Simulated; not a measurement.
# What other settings do to the phonons of CsAgMoO4 (built on the sites of a database entry of CsLiMoO4)

Wanted: the effect of changed and faulty phonon settings on CsAgMoO4 (built on the sites of a database entry of CsLiMoO4).

Calculated with an electronic-structure code; DFT PBE+D4, scalar-relativistic, plane waves, PAW.

Report form: the programs' logs are mostly left out.

The structure was built from a prototype and need not be the compound's stable phase.

## Step 1: The structure

Symmetry: F-43m, No. 216, cubic system. Conventional cell: a = 9.227 Å, b = 9.227 Å, c = 9.227 Å, α = 90.00°, β = 90.00°, γ = 90.00°. Cs has 12 O at 3.87 Å nearest. Nearest to Ag lie 4 O at 2.22 Å. Nearest to Mo lie 4 O at 1.77 Å. Nearest to O lie 1 Mo at 1.77 Å and 1 Ag at 2.22 Å and 3 Cs at 3.87 Å. Farther neighbours and most contacts between anions are not listed.

As a file:

```cif
data_structure
_symmetry_space_group_name_H-M 'P 1'
_symmetry_Int_Tables_number 1
_cell_length_a 6.5244
_cell_length_b 6.5244
_cell_length_c 6.5244
_cell_angle_alpha 60.000
_cell_angle_beta 60.000
_cell_angle_gamma 60.000
_cell_volume 196.38
loop_
_atom_site_label
_atom_site_type_symbol
_atom_site_fract_x
_atom_site_fract_y
_atom_site_fract_z
_atom_site_occupancy
Cs1 Cs 0.75000 0.75000 0.75000 1
Ag2 Ag 0.50000 0.50000 0.50000 1
Mo3 Mo 0.25000 0.25000 0.25000 1
O4 O 0.91697 0.36101 0.36101 1
O5 O 0.36101 0.36101 0.91697 1
O6 O 0.36101 0.91697 0.36101 1
O7 O 0.36101 0.36101 0.36101 1
```

## Step 2: Zone-centre response

The cell comes from relaxations at this level that are not shown. The zone centre comes first: it holds the modes that light can see, as far as symmetry allows. The response to a homogeneous field gives the Born charges and the dielectric tensor.

input.yaml

```yaml
crystal:
  lattice:
    - [0.0, 4.6134148383, 4.6134148383]
    - [4.6134148383, 0.0, 4.6134148383]
    - [4.6134148383, 4.6134148383, 0.0]
  atoms:
    - { symbol: Cs, position: [0.75, 0.75, 0.75] }
    - { symbol: Ag, position: [0.5, 0.5, 0.5] }
    - { symbol: Mo, position: [0.25, 0.25, 0.25] }
    - { symbol: O, position: [0.9169708176, 0.3610097275, 0.3610097275] }
    - { symbol: O, position: [0.3610097275, 0.3610097275, 0.9169708176] }
    - { symbol: O, position: [0.3610097275, 0.9169708176, 0.3610097275] }
    - { symbol: O, position: [0.3610097275, 0.3610097275, 0.3610097275] }
kpoints:
  mp_grid: { grid: [4, 4, 4] }
hamiltonian:
  xc: pbe
  dispersion: d4
scf:
  occupations: { method: fixed }
output:
  eigenvalues: true
phonons:
  method: dfpt
  dielectric: true
  rigid_motions: translations
```

On the command line:

```console
$ dft run input.yaml --threads 8 --pin off --max-ram 14336MiB --backend cpu --events-out ev --progress --plain --runs-dir out
```

Elapsed: 24 s, on 8 threads of Arm Neoverse V2, shared host; peak memory 1.4 GiB.

Numbers from this step:

```yaml
gap_on_the_k_mesh: 2.904 eV
volume_per_atom: 28.05 Å³
sum_rule_residual_before_enforcement: 1.00e-4 eV/Å²
miss_of_the_charge_sum_rule: 6.07e-6 e
point_group: -43m
highest_optical_mode_at_the_zone_centre_no_lo_to_term: 908.4 cm⁻¹
lowest_optical_zone_centre_mode: -105.8 cm⁻¹
mean_high_frequency_dielectric_constant: 2.836
largest_born_charge_third_of_the_trace: 3.542 e
top_of_the_zone_centre_spectrum_with_the_field: 908.4 cm⁻¹
```

Without the LO-TO term. Patterns of degenerate modes are one choice out of their space. The modes at Γ (shares of kinetic energy by element, %) (negative means imaginary):

```
mode  frequency (cm⁻¹)  symmetry  Cs %  Ag %  Mo %  O %
   1            -105.8        T1     0     0     0  100
   2            -105.8        T1     0     0     0  100
   3            -105.8        T1     0     0     0  100
   4             -13.1        T2    67    10    13   11
   5             -13.1        T2    67    10    13   11
   6             -13.1        T2    67    10    13   11
   7               0.0  acoustic    33    27    24   16
   8               0.0  acoustic    33    27    24   16
   9               0.0  acoustic    33    27    24   16
  10             110.9        T2     0    61    15   23
  11             110.9        T2     0    61    15   23
  12             110.9        T2     0    61    15   23
  13             267.6         E     0     0     0  100
  14             267.6         E     0     0     0  100
  15             309.7        T2     0     2    29   69
  16             309.7        T2     0     2    29   69
  17             309.7        T2     0     2    29   69
  18             834.1        T2     0     0    19   81
  19             834.1        T2     0     0    19   81
  20             834.1        T2     0     0    19   81
  21             908.4        A1     0     0     0  100
```

Displacements in mode 1 (-105.8 cm⁻¹), the largest set to 1:
```
Cs1  0.00  0.00  0.00
Ag2  0.00  0.00  0.00
Mo3  0.00  0.00  0.00
O4   0.41 -0.59  1.00
O5  -0.60  0.59 -0.01
O6   0.60 -0.40 -1.00
O7  -0.41  0.40  0.01
```

Displacements in mode 18 (834.1 cm⁻¹), the largest set to 1:
```
Cs1  0.00  0.00  0.00
Ag2  0.00  0.00  0.02
Mo3  0.03 -0.14  0.50
O4   0.48 -0.47 -0.54
O5   0.87  0.89 -0.93
O6  -0.95  0.96 -1.00
O7  -0.56 -0.54 -0.61
```

Before it was imposed, the acoustic sum rule was missed by 1.0e-4 eV/Å² and the charge sum rule by 6.1e-6 e. Small misses are needed for a sound result but don't prove that mesh and cutoff are converged. The lowest optical mode is imaginary, 105.8i cm⁻¹, so the energy falls along it.

## Step 3: Phonons on a q mesh

Stability and thermal properties need the whole zone. Linear response on a 2×2×2 q mesh gives force constants as far as a supercell of that size would, and the tensors from the zone-centre run are typed in so that the long-range dipole term is interpolated apart.

input.yaml, the sections that differ from step 2:

```yaml
phonons:
  method: dfpt
  qmesh: [2, 2, 2]
  temperatures: { t_max: 1000, t_step: 50 }
  qpath:
    path:
      - [[0.0, 0.0, 0.0], [-0.5, -0.5, 0.0], [-0.375, -0.375, 0.25]]
      - [[-0.375, 0.0, 0.375], [0.0, 0.0, 0.0], [0.0, 0.0, 0.5], [-0.5, -0.25, 0.25], [-0.5, -0.5, 0.0]]
    npoints: 10
  non_analytic_term:
    high_frequency_dielectric_tensor: [[2.8363, 0.0, 0.0], [0.0, 2.8363, 0.0], [0.0, 0.0, 2.8363]]
    born_effective_charges:
      - { species: Cs, tensor: [[1.3015, 0.0, 0.0], [0.0, 1.3015, 0.0], [0.0, 0.0, 1.3015]] }
      - { species: Ag, tensor: [[1.2276, 0.0, 0.0], [0.0, 1.2276, 0.0], [0.0, 0.0, 1.2276]] }
      - { species: Mo, tensor: [[3.5415, 0.0, 0.0], [0.0, 3.5415, 0.0], [0.0, 0.0, 3.5415]] }
      - { species: O, tensor: [[-1.5177, 0.9661, 0.9661], [0.9661, -1.5177, -0.9661], [0.9661, -0.9661, -1.5177]] }
      - { species: O, tensor: [[-1.5177, -0.9661, 0.9661], [-0.9661, -1.5177, 0.9661], [0.9661, 0.9661, -1.5177]] }
      - { species: O, tensor: [[-1.5177, 0.9661, -0.9661], [0.9661, -1.5177, 0.9661], [-0.9661, 0.9661, -1.5177]] }
      - { species: O, tensor: [[-1.5177, -0.9661, -0.9661], [-0.9661, -1.5177, -0.9661], [-0.9661, -0.9661, -1.5177]] }
    source: "zone-centre run at this cell"
# crystal, kpoints, hamiltonian, scf, output: as in step 2
```

Wall time 59 s (8 threads); peak memory 1.5 GiB; 7.3 min of CPU time.

Numbers from this step:

| Property | Result |
| --- | --- |
| sum-rule residual before enforcement | 1.48e-5 eV/Å² |
| lowest frequency on the path | -106.1 cm⁻¹ |
| highest frequency on the path or at a solved wavevector | 908.4 cm⁻¹ |
| lowest mode on the q mesh (acoustic modes at Γ apart) | -106.1 cm⁻¹ |

Frequencies (cm⁻¹) solved at each irreducible wavevector; negative means imaginary. Frequencies by wavevector, by row:

```
q in reciprocal lattice units  star  mode 1  mode 2  mode 3  mode 4  mode 19  mode 20  mode 21
                        0 0 0     1  -105.8  -105.8  -105.8   -13.1    834.1    834.1    908.4
                     0 0 -0.5     4  -106.1   -92.8   -92.8   -27.5    834.5    896.7    905.6
                  0 -0.5 -0.5     3   -97.4   -97.4   -89.8   -41.5    835.2    900.6    901.4
```

Symmetry leaves 3 wavevectors to solve. The lowest mode among them, the acoustic zeros apart, lies at q = (0, 0, -0.5) and is imaginary, 106.1i cm⁻¹, so the energy falls along it.

## Step 4: Test: finite displacements in a 3×3×3 supercell

The change under test: finite displacements in a 3×3×3 supercell. Against the base run the input also has no typed dielectric and Born tensors and a cap on SCF iterations.

input.yaml, the sections that differ from step 3:

```yaml
scf:
  occupations: { method: fixed }
  max_iter: 60
phonons:
  method: fd
  supercell: [3, 3, 3]
  temperatures: { t_max: 1000, t_step: 50 }
  qpath:
    path:
      - [[0.0, 0.0, 0.0], [-0.5, -0.5, 0.0], [-0.375, -0.375, 0.25]]
      - [[-0.375, 0.0, 0.375], [0.0, 0.0, 0.0], [0.0, 0.0, 0.5], [-0.5, -0.25, 0.25], [-0.5, -0.5, 0.0]]
    npoints: 10
# crystal, kpoints, hamiltonian, output: as in step 3
```

Elapsed: 0.02 s, on 8 threads; peak memory 0.031 GiB.

The program refused the input before any cycle.

The program's message: “Error: 3 input errors — fix all and re-run
  1. invalid value for `phonons.supercell`: axis 0: the count 3 must divide kpoints.mp_grid.grid dimension 4 — the displaced supercells solve the k-mesh fold …”

The fault put into the input: a supercell that doesn't divide the k mesh.

## Step 5: Test: no field response

The change under test: no field response. 

The program solved the field response by itself, so the dipole term is present after all.

Edit input.yaml of step 4 so:

```diff
@@ -20,3 +20,2 @@
   occupations: { method: fixed }
-  max_iter: 60
 output:
@@ -24,4 +23,4 @@
 phonons:
-  method: fd
-  supercell: [3, 3, 3]
+  method: dfpt
+  qmesh: [2, 2, 2]
   temperatures: { t_max: 1000, t_step: 50 }
```

Run time: 69 s. Hardware: 8 threads; peak memory 1.5 GiB; 8.4 min of CPU time.

Numbers from this step:

```yaml
miss_of_the_charge_sum_rule: 5.74e-6 e
```

Frequencies (cm⁻¹) solved at each irreducible wavevector; negative means imaginary. Frequencies by wavevector, by row:

```
q in reciprocal lattice units  star  mode 1  mode 2  mode 3  mode 4  mode 19  mode 20  mode 21
                        0 0 0     1  -105.8  -105.8  -105.8   -13.1    834.1    834.1    908.4
                     0 0 -0.5     4  -106.1   -92.8   -92.8   -27.5    834.5    896.7    905.6
                  0 -0.5 -0.5     3   -97.4   -97.4   -89.8   -41.5    835.2    900.6    901.4
```

Without the LO-TO term. Patterns of degenerate modes are one choice out of their space. The modes at Γ (shares of kinetic energy by element, %) (negative means imaginary):

(Unchanged from step 2.)

With no field response the modes on the same q mesh, paired by rank, move by less than 0.1 cm⁻¹.

## Step 6: Outcome

| Quantity | Value |
| --- | --- |
| highest optical mode at the zone centre (no LO-TO term), base | 908 cm⁻¹ |
| lowest optical zone-centre mode, base | -106 cm⁻¹ |
| highest optical mode at the zone centre (no LO-TO term), no field response | 908 cm⁻¹ |
| lowest optical zone-centre mode, no field response | -106 cm⁻¹ |

**Reading.** With finite displacements in a 3×3×3 supercell the run was refused at the start: a supercell that doesn't divide the k mesh. With no field response the modes on the same q mesh, paired by rank, move by less than 0.1 cm⁻¹. The base run itself has imaginary modes: it ran to its end, but the structure is not a minimum. The program warns that the interpolation holds no quadrupole term, so branches close to Γ can be off in this crystal. Spin-orbit coupling is left out, which can matter for the heavy elements here. In the phonons the program treats the change of the C6 weights of the dispersion term with coordination only in part. The starting cell was built on a prototype and not taken from a measurement, so the phase need not exist. These are harmonic frequencies at zero temperature: anharmonic shifts, linewidths and thermal expansion are left out.

[Logs are printed without paths, hosts, clocks, repeated set-up lines and the standing remarks that a program may print on its own settings, such as how far it seeks lower states.]

[Hosts, paths, dates, database ids (printed as entryN), source tags and the programs' standing remarks are cut or masked in the printed files.]
